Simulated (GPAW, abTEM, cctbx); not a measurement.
# Al: the scripts behind a bonding study

Short scripts, each with its output. The cell is fixed at the measured lattice constants.

**1. Build the all-electron density and subtract free atoms**

```text
cell
1.0
     0.000000000    2.024850000    2.024850000
     2.024850000    0.000000000    2.024850000
     2.024850000    2.024850000    0.000000000
Al
1
Direct
0.000000000 0.000000000 0.000000000
```

```python
import numpy as np
from ase.io import read
from ase.units import Bohr
from gpaw import GPAW, PW, FermiDirac
from gpaw.calculator import GPAW as OldGPAW
from gpaw.mpi import serial_comm, world
from scipy.special import erfc
from scipy.spatial import cKDTree

atoms = read("cell.vasp")
atoms.calc = GPAW(mode=PW(700), xc="PBE", kpts={"size": (17, 17, 17), "gamma": True},
                 occupations=FermiDirac(0.05), maxiter=200, symmetry={"tolerance": 1e-5}, txt="scf.txt")
atoms.get_potential_energy()
rho = atoms.calc.get_all_electron_density(gridrefinement=2)
moments = atoms.get_magnetic_moments() if atoms.calc.get_number_of_spins() == 2 else np.zeros(len(atoms))
total = atoms.get_magnetic_moment() if moments.any() else 0.0
if world.rank == 0:
    free = OldGPAW(mode=PW(700), xc="PBE", txt=None, communicator=serial_comm)
    neutral = atoms.copy()
    neutral.set_initial_magnetic_moments(None)
    free.initialize(neutral)
    free.set_positions(neutral)
    drho = rho - free.get_all_electron_density(gridrefinement=2)
    # GPAW starts from confined atoms: exchange their smooth part for that of the datasets' free atoms
    h = np.stack(np.meshgrid(*[np.fft.fftfreq(n, 1 / n) for n in drho.shape], indexing="ij"), -1)
    gabs = np.linalg.norm(h @ atoms.cell.reciprocal(), axis=-1)
    tails = np.fft.fftn(free.get_pseudo_density(gridrefinement=2))
    g, form, v0 = np.linspace(0, gabs.max(), 1500), {}, 0
    for e in set(atoms.symbols):
        idx = atoms.symbols.search(e)
        d = free.setups[idx[0]].data
        r, w = d.rgd.r_g * Bohr, d.rgd.r_g**2 * d.rgd.dr_g
        j0 = np.sinc(2 * g[:, None] * r)
        smooth = sum(f * p**2 for f, p in zip(d.f_j, d.phit_jg)) + np.sqrt(4 * np.pi) * d.nct_g
        full = sum(f * p**2 for f, p in zip(d.f_j, d.phi_jg)) + np.sqrt(4 * np.pi) * d.nc_g
        phase = sum(np.exp(-2j * np.pi * h @ s) for s in atoms.get_scaled_positions()[idx])
        tails -= np.interp(gabs, g, j0 @ (smooth * w)) * phase * drho.size / atoms.get_volume()
        form[e] = j0 @ (full * w)
        v0 += 2 * np.pi / 3 * 14.3996 * (full * w * r**2).sum() * len(idx)  # V A^3
    tails *= 0.5 * erfc((gabs - 1.8) / 0.25)  # the tails differ at long wavelengths alone
    drho += np.fft.ifftn(tails).real  # crystal minus superposed spherical free atoms
    np.save("drho.npy", drho)
    dv = atoms.get_volume() / drho.size
    print("grid", drho.shape, " electrons %.3f" % (rho.sum() * dv), " moved by bonding %.3f e" % (abs(drho).sum() * dv / 2))
    pts = np.indices(drho.shape).reshape(3, -1).T / drho.shape @ atoms.cell
    shifts = (np.indices((3, 3, 3)).reshape(3, -1).T - 1) @ atoms.cell
    images = (atoms.positions[None] + shifts[:, None]).reshape(-1, 3)
    dist, idx = cKDTree(images).query(pts, k=4)
    out = drho.ravel()[dist[:, 0] > 0.5]
    print("deformation density beyond 0.5 A of the nuclei: max %.3f, min %.3f e/A^3" % (out.max(), out.min()))
    tie = dist < dist[:, :1] + 1e-4
    q = -np.bincount((idx % len(atoms))[tie], (drho.ravel()[:, None] / tie.sum(1, keepdims=True) * tie)[tie], len(atoms)) * dv
    print("atom        x       y       z   Voronoi charge  moment")
    for a, s, c, m in zip(atoms, atoms.get_scaled_positions(), q, moments):
        print("%-2s%-3d %7.4f %7.4f %7.4f %10.3f %10.2f" % (a.symbol, a.index + 1, *s, c, m))
    np.savez("free.npz", g=g, **form)
    print("mean inner potential of superposed free atoms %.3f V" % (v0 / atoms.get_volume()))
    print("total magnetic moment %.3f muB" % total)
```

```console
$ OMP_NUM_THREADS=1 mpirun -n 4 gpaw python run.py > gpaw.log
```

```text
grid (36, 36, 36)  electrons 13.000  moved by bonding 0.146 e
deformation density beyond 0.5 A of the nuclei: max 0.037, min -0.048 e/A^3
atom        x       y       z   Voronoi charge  moment
Al1    0.0000  0.0000  0.0000     -0.000       0.00
mean inner potential of superposed free atoms 16.897 V
total magnetic moment 0.000 muB
```

Time: 6.3 s on 4 cores of Arm Neoverse V1 (shared host), peak memory 0.63 GiB.

**2. Fourier-transform the difference**

```python
from cctbx import adptbx, crystal, miller, xray
from cctbx.eltbx import tiny_pse
import numpy as np

cs = crystal.symmetry(unit_cell=(4.0497, 4.0497, 4.0497, 90, 90, 90), space_group_symbol='Hall: -F 4 2 3')  # Fm-3m
atoms = [  # label, site, U (iso, or U11 U22 U33 U12 U13 U23 in A^2), occupancy
    ("Al1", (0, 0, 0), 0.0000, 1),
]
xs = xray.structure(crystal_symmetry=cs)
for label, site, u, occ in atoms:
    u = adptbx.u_cif_as_u_star(cs.unit_cell(), u) if isinstance(u, tuple) else u
    xs.add_scatterer(xray.scatterer(label, site=site, u=u, occupancy=occ))
xs.scattering_type_registry(table="wk1995")
drho = np.load("drho.npy")
T = np.array([[-1, 1, 1], [1, -1, 1], [1, 1, -1]])  # conventional axes in terms of the primitive ones
dF = np.fft.ifftn(drho) * 66.41536  # electrons a conventional cell, indexed by primitive hkl
ms = miller.build_set(cs, anomalous_flag=False, d_min=0.9).sort("resolution")
iam = ms.structure_factors_from_scatterers(xs, algorithm="direct").f_calc()
p1 = xs.expand_to_p1()
z = np.array([tiny_pse.table(sc.scattering_type).atomic_number() for sc in p1.scatterers()])
x = np.array(p1.sites_frac())
free = np.load("free.npz")
print("static structure factors of the conventional cell: F in electrons, V (Mott-Bethe) in volts")
print("   h  k  l      d  |F| table  |F| free   |F| DFT   change   |V| free  |V| DFT  change %")
for h, d, table in list(zip(ms.indices(), ms.d_spacings().data(), iam.data()))[:22]:
    df = dF[tuple(np.rint(np.linalg.solve(T, h)).astype(int))]
    phase = np.exp(2j * np.pi * x @ h)
    f = sum(np.interp(1 / d, free["g"], free[sc.scattering_type]) * p for sc, p in zip(p1.scatterers(), phase))
    fz = (z * phase).sum()
    c = 14.3996 * d * d / (np.pi * cs.unit_cell().volume())
    v0, v1 = abs(fz - f) * c, abs(fz - f - df) * c
    print("%4d%3d%3d %7.4f %9.3f %9.3f %9.3f %8.3f %9.3f %8.3f %8s" % (h + (d, abs(table), abs(f), abs(f + df), abs(f + df) - abs(f), v0, v1, "%.1f" % (100 * (v1 / v0 - 1)) if v0 > 0.02 else "-")))
```

```console
$ python run.py
```

```text
static structure factors of the conventional cell: F in electrons, V (Mott-Bethe) in volts
   h  k  l      d  |F| table  |F| free   |F| DFT   change   |V| free  |V| DFT  change %
   1  1  1  2.3381    35.804    35.814    35.530   -0.284     6.107    6.214      1.8
   0  2  0  2.0248    34.010    33.981    33.594   -0.387     5.098    5.208      2.1
   0  2  2  1.4318    29.297    29.206    29.290    0.084     3.225    3.213     -0.4
   1  3  1  1.2210    26.653    26.560    26.644    0.084     2.618    2.609     -0.3
   2  2  2  1.1690    25.859    25.769    25.876    0.107     2.474    2.464     -0.4
   0  4  0  1.0124    23.027    22.953    23.001    0.048     2.055    2.051     -0.2
   1  3  3  0.9291    21.213    21.153    21.190    0.037     1.838    1.835     -0.1
   0  4  2  0.9055    20.660    20.604    20.635    0.031     1.777    1.775     -0.1
```

Time: 0.31 s on 1 core of Arm Neoverse V1 (shared host), peak memory 0.08 GiB.

**3. Propagate a plane wave with and without the bonding term**

```python
import abtem
import numpy as np
from ase.build import make_supercell
from ase.io import read

abtem.config.set({"dask.lazy": False, "fft": "fftw", "diagnostics.progress_bar": False})
M = [[-1, -1, 1], [2, -2, 0], [0, 0, 2]]  # rows: x, y and beam direction in the primitive cell's axes
unit = make_supercell(read("cell.vasp"), M)
unit.set_cell(list(unit.cell.lengths()) + [90, 90, 90], scale_atoms=True)
unit.positions[:, 2] += 0.7159  # keeps atomic planes off the slice boundaries
unit.wrap()
slab = unit * (2, 2, 108)
print(slab.get_chemical_formula(), "| box %.2f x %.2f x %.2f A" % tuple(slab.cell.lengths()))

# change of the potential by bonding, from the DFT deformation density (Poisson's equation term by term)
drho = np.load("drho.npy")
prim = read("cell.vasp")
h = np.stack(np.meshgrid(*[np.fft.fftfreq(n, 1 / n) for n in drho.shape], indexing="ij"), -1).reshape(-1, 3).astype(int)
g2 = ((h @ prim.cell.reciprocal()) ** 2).sum(1)
keep = (g2 > 0) & (g2 < 2.5**2)
shape = (116, 164, 32)
vg = np.zeros(shape, complex)
hm = h[keep] @ np.array(M).T
move = np.exp(-2j * np.pi * hm[:, 2] * (0.7159 / unit.cell[2, 2] - 0.5 / shape[2]))  # the same shift, sampled at mid-points
vg[tuple(hm.T % np.array(shape)[:, None])] = -14.3996 / np.pi * (np.fft.fftn(drho).ravel() / drho.size)[keep] / g2[keep] * move
dV = np.fft.ifftn(vg).real * vg.size
dV = dV.reshape(116, 164, 4, 8).mean(3) * unit.cell[2, 2] / 4  # V A, projected in each slice
dV = np.tile(dV.transpose(2, 0, 1), (108, 2, 2))


def build(atoms):
    p = abtem.Potential(atoms, gpts=(232, 328), slice_thickness=[slab.cell[2, 2] / 432] * 432,
                        parametrization="lobato", projection="infinite", exit_planes=36).build()
    p.array[:] += BONDING * dV
    return p


sigmas = {'Al': 0.069}  # r.m.s. displacement along each axis, A
u = np.array([sigmas[s] for s in slab.symbols])[:, None]
rng = np.random.default_rng(453)


def potentials():
    for _ in range(3):  # frozen phonons, one configuration at a time
        atoms = slab.copy()
        atoms.positions += u * rng.standard_normal((len(atoms), 3))
        atoms.wrap()
        yield build(atoms)


for label, BONDING in (("IAM", 0.0), ("DFT", 1.0)):
    print("=====", label)
    rng = np.random.default_rng(453)  # the same displacements for both
    potential = build(slab)
    print("grid", potential.gpts, "slices", potential.num_slices)
    thickness = potential.exit_thicknesses
    wave = abtem.PlaneWave(energy=300000)
    dp = np.mean([wave.multislice(p).diffraction_patterns(max_angle="valid").array for p in potentials()], axis=0)
    hkl = [(0, 0, 0), (1, -1, 1), (0, 0, 2), (2, -2, 0), (1, -1, 3), (2, -2, 2), (3, -3, 1)]
    nx, ny = dp.shape[-2:]
    print("intensity of each beam, fraction of the incident wave")
    print("  t (A)" + "".join("%9s" % " ".join(map(str, h)) for h in hkl) + "  diffuse    total")
    grid = np.zeros((nx, ny), bool)
    grid[nx // 2 % 2::2, ny // 2 % 2::2] = True
    for t, a in list(zip(thickness, dp))[1:]:
        idx = [np.rint(np.array(M) @ np.linalg.solve([[-1, 1, 1], [1, -1, 1], [1, 1, -1]], h)).astype(int) for h in hkl]
        print("%7.1f" % t + "".join("%9.5f" % a[nx // 2 + i[0] * 2, ny // 2 + i[1] * 2] for i in idx) + "%9.4f%9.4f" % (a[~grid].sum(), a.sum()))
```

```console
$ python run.py
```

```text
Al3456 | box 8.10 x 11.45 x 618.53 A
===== IAM
grid (232, 328) slices 432
intensity of each beam, fraction of the incident wave
  t (A)    0 0 0   1 -1 1    0 0 2   2 -2 0   1 -1 3   2 -2 2   3 -3 1  diffuse    total
   51.5  0.70013  0.03632  0.02642  0.01110  0.00631  0.00527  0.00134   0.0083   0.9997
  103.1  0.27527  0.09255  0.07222  0.02485  0.01062  0.00831  0.00325   0.0301   0.9987
  154.6  0.33825  0.07899  0.06189  0.01785  0.01024  0.00917  0.00198   0.0582   0.9975
  206.2  0.74561  0.01995  0.01506  0.00614  0.00361  0.00210  0.00071   0.0745   0.9968
  257.7  0.86674  0.00314  0.00271  0.00086  0.00074  0.00024  0.00005   0.0781   0.9966
  309.3  0.54098  0.04452  0.03616  0.01495  0.00538  0.00509  0.00174   0.0853   0.9963
  360.8  0.26463  0.07907  0.06204  0.02022  0.00993  0.00792  0.00239   0.1049   0.9954
  412.4  0.42514  0.05576  0.04141  0.01251  0.00884  0.00644  0.00155   0.1250   0.9944
  463.9  0.74355  0.01051  0.00783  0.00311  0.00043  0.00064  0.00045   0.1344   0.9940
  515.4  0.73782  0.01168  0.00927  0.00306  0.00057  0.00066  0.00046   0.1361   0.9939
  567.0  0.43249  0.05170  0.03724  0.01464  0.00660  0.00514  0.00122   0.1433   0.9935
  618.5  0.28759  0.06595  0.04510  0.01710  0.01028  0.00859  0.00227   0.1625   0.9926
===== DFT
grid (232, 328) slices 432
intensity of each beam, fraction of the incident wave
  t (A)    0 0 0   1 -1 1    0 0 2   2 -2 0   1 -1 3   2 -2 2   3 -3 1  diffuse    total
   51.5  0.69475  0.03711  0.02711  0.01118  0.00639  0.00532  0.00135   0.0083   0.9997
  103.1  0.27206  0.09204  0.07185  0.02561  0.01104  0.00864  0.00334   0.0303   0.9987
  154.6  0.35588  0.07562  0.05930  0.01833  0.01022  0.00915  0.00197   0.0585   0.9975
  206.2  0.76772  0.01715  0.01293  0.00533  0.00318  0.00183  0.00062   0.0739   0.9968
  257.7  0.85692  0.00444  0.00374  0.00125  0.00103  0.00041  0.00009   0.0773   0.9967
  309.3  0.50872  0.04863  0.03953  0.01599  0.00605  0.00566  0.00191   0.0855   0.9963
  360.8  0.26311  0.07870  0.06175  0.02045  0.01018  0.00802  0.00241   0.1058   0.9953
  412.4  0.46702  0.04938  0.03655  0.01205  0.00819  0.00606  0.00144   0.1252   0.9944
  463.9  0.77046  0.00697  0.00517  0.00228  0.00027  0.00043  0.00031   0.1332   0.9941
  515.4  0.70675  0.01590  0.01263  0.00462  0.00112  0.00115  0.00067   0.1350   0.9939
  567.0  0.39036  0.05704  0.04129  0.01631  0.00743  0.00585  0.00139   0.1439   0.9935
  618.5  0.30435  0.06351  0.04334  0.01657  0.01004  0.00840  0.00220   0.1637   0.9926
```

Time: 48 s.

**4. Rock the beam across one reflection**

```python
import abtem
import numpy as np
from ase.build import make_supercell
from ase.io import read

abtem.config.set({"dask.lazy": False, "fft": "fftw", "diagnostics.progress_bar": False})
M = [[-1, -1, 1], [2, -2, 0], [0, 0, 2]]  # rows: x, y and beam direction in the primitive cell's axes
unit = make_supercell(read("cell.vasp"), M)
unit.set_cell(list(unit.cell.lengths()) + [90, 90, 90], scale_atoms=True)
unit.positions[:, 2] += 0.7159  # keeps atomic planes off the slice boundaries
unit.wrap()
slab = unit * (1, 1, 88)
print(slab.get_chemical_formula(), "| box %.2f x %.2f x %.2f A" % tuple(slab.cell.lengths()))

# change of the potential by bonding, from the DFT deformation density (Poisson's equation term by term)
drho = np.load("drho.npy")
prim = read("cell.vasp")
h = np.stack(np.meshgrid(*[np.fft.fftfreq(n, 1 / n) for n in drho.shape], indexing="ij"), -1).reshape(-1, 3).astype(int)
g2 = ((h @ prim.cell.reciprocal()) ** 2).sum(1)
keep = (g2 > 0) & (g2 < 2.5**2)
shape = (90, 128, 32)
vg = np.zeros(shape, complex)
hm = h[keep] @ np.array(M).T
move = np.exp(-2j * np.pi * hm[:, 2] * (0.7159 / unit.cell[2, 2] - 0.5 / shape[2]))  # the same shift, sampled at mid-points
vg[tuple(hm.T % np.array(shape)[:, None])] = -14.3996 / np.pi * (np.fft.fftn(drho).ravel() / drho.size)[keep] / g2[keep] * move
dV = np.fft.ifftn(vg).real * vg.size
dV = dV.reshape(90, 128, 4, 8).mean(3) * unit.cell[2, 2] / 4  # V A, projected in each slice
dV = np.tile(dV.transpose(2, 0, 1), (88, 1, 1))


def build(atoms):
    p = abtem.Potential(atoms, gpts=(90, 128), slice_thickness=[slab.cell[2, 2] / 352] * 352,
                        parametrization="lobato", projection="infinite", exit_planes=88).build()
    p.array[:] += BONDING * dV
    return p


def potentials():
    yield build(slab)  # atoms at rest


for label, BONDING in (("IAM", 0.0), ("DFT", 1.0)):
    print("=====", label)
    potential = build(slab)
    print("grid", potential.gpts, "slices", potential.num_slices)
    thickness = potential.exit_thicknesses
    h = np.array(M) @ np.linalg.solve(np.array([[-1, 1, 1], [1, -1, 1], [1, 1, -1]]), [1, -1, 1])
    ix, iy = round(h[0]) * 1, round(h[1]) * 1
    gxy = h[:2] / unit.cell.lengths()[:2]
    along = gxy / np.hypot(*gxy)
    across = np.array([-along[1], along[0]])
    bragg = 500 * abtem.PlaneWave(energy=300000).wavelength * np.hypot(*gxy)
    print("Bragg angle %.3f mrad; beam tilted 55 mrad off the zone axis across the row" % bragg)
    print("dark-field intensity of 1 -1 1 against tilt along the row, in Bragg angles")
    print("  t (A)" + "".join("%8.2f" % s for s in [0.2, 0.4, 0.6, 0.8, 1.0, 1.2, 1.4, 1.6, 1.8, 2.0, 2.2, 2.4, 2.6]))
    rows = []
    row = [(n * ix, n * iy) for n in range(-8, 9)]
    for s in [0.2, 0.4, 0.6, 0.8, 1.0, 1.2, 1.4, 1.6, 1.8, 2.0, 2.2, 2.4, 2.6]:
        tilt = -s * bragg * along + 55 * across
        dp = abtem.PlaneWave(energy=300000, tilt=tuple(tilt)).multislice(potential).diffraction_patterns(max_angle="valid").array
        rows.append(dp[:, dp.shape[1] // 2 + ix, dp.shape[2] // 2 + iy])
        if s == 1.0:
            cx, cy = dp.shape[1] // 2, dp.shape[2] // 2
            share = sum(dp[:, cx + i, cy + j] for i, j in row if abs(i) < cx and abs(j) < cy) / dp.sum(axis=(1, 2))
            total = dp.sum(axis=(1, 2))
    for t, a in list(zip(thickness, np.array(rows).T))[1:]:
        print("%7.1f" % t + "".join("%8.4f" % v for v in a))
    print("at the Bragg tilt, share in the row:", share[1:].round(3).tolist(), "total:", total[1:].round(3).tolist())
```

```console
$ python run.py
```

```text
Al704 | box 4.05 x 5.73 x 503.99 A
===== IAM
grid (90, 128) slices 352
Bragg angle 4.210 mrad; beam tilted 55 mrad off the zone axis across the row
dark-field intensity of 1 -1 1 against tilt along the row, in Bragg angles
  t (A)    0.20    0.40    0.60    0.80    1.00    1.20    1.40    1.60    1.80    2.00    2.20    2.40    2.60
  126.0  0.2053  0.2214  0.2334  0.2403  0.2414  0.2373  0.2287  0.2166  0.2015  0.1839  0.1645  0.1443  0.1243
  252.0  0.3988  0.5245  0.6189  0.6874  0.7245  0.7066  0.6404  0.5260  0.3814  0.2398  0.1282  0.0554  0.0202
  378.0  0.1675  0.3671  0.5551  0.7592  0.8832  0.7984  0.6256  0.4092  0.1836  0.0234  0.0072  0.0494  0.0734
  504.0  0.0149  0.0269  0.1603  0.4950  0.6270  0.4781  0.2275  0.0479  0.0073  0.0790  0.1849  0.1255  0.0360
at the Bragg tilt, share in the row: [0.9679999947547913, 0.9620000123977661, 0.968999981880188, 0.9610000252723694] total: [0.9990000128746033, 0.9990000128746033, 0.9980000257492065, 0.996999979019165]
===== DFT
grid (90, 128) slices 352
Bragg angle 4.210 mrad; beam tilted 55 mrad off the zone axis across the row
dark-field intensity of 1 -1 1 against tilt along the row, in Bragg angles
  t (A)    0.20    0.40    0.60    0.80    1.00    1.20    1.40    1.60    1.80    2.00    2.20    2.40    2.60
  126.0  0.2109  0.2275  0.2398  0.2468  0.2480  0.2438  0.2350  0.2225  0.2070  0.1889  0.1690  0.1483  0.1277
  252.0  0.4015  0.5300  0.6272  0.6980  0.7360  0.7174  0.6493  0.5321  0.3843  0.2404  0.1275  0.0546  0.0201
  378.0  0.1592  0.3575  0.5473  0.7533  0.8778  0.7923  0.6179  0.4002  0.1754  0.0200  0.0093  0.0543  0.0773
  504.0  0.0187  0.0205  0.1451  0.4678  0.5950  0.4504  0.2086  0.0398  0.0090  0.0884  0.1954  0.1283  0.0346
at the Bragg tilt, share in the row: [0.9679999947547913, 0.9620000123977661, 0.968999981880188, 0.9610000252723694] total: [0.9990000128746033, 0.9990000128746033, 0.9980000257492065, 0.996999979019165]
```

Time: 16 s.

[Outputs are excerpts: Python notices, other lines and further rows are left out; steps that failed or that the build refused (PBEsol, TPSS) are not shown.]

[Logs are printed without paths, hosts, clocks, repeated set-up lines and the standing remarks that a program may print on its own settings, such as how far it seeks lower states.]
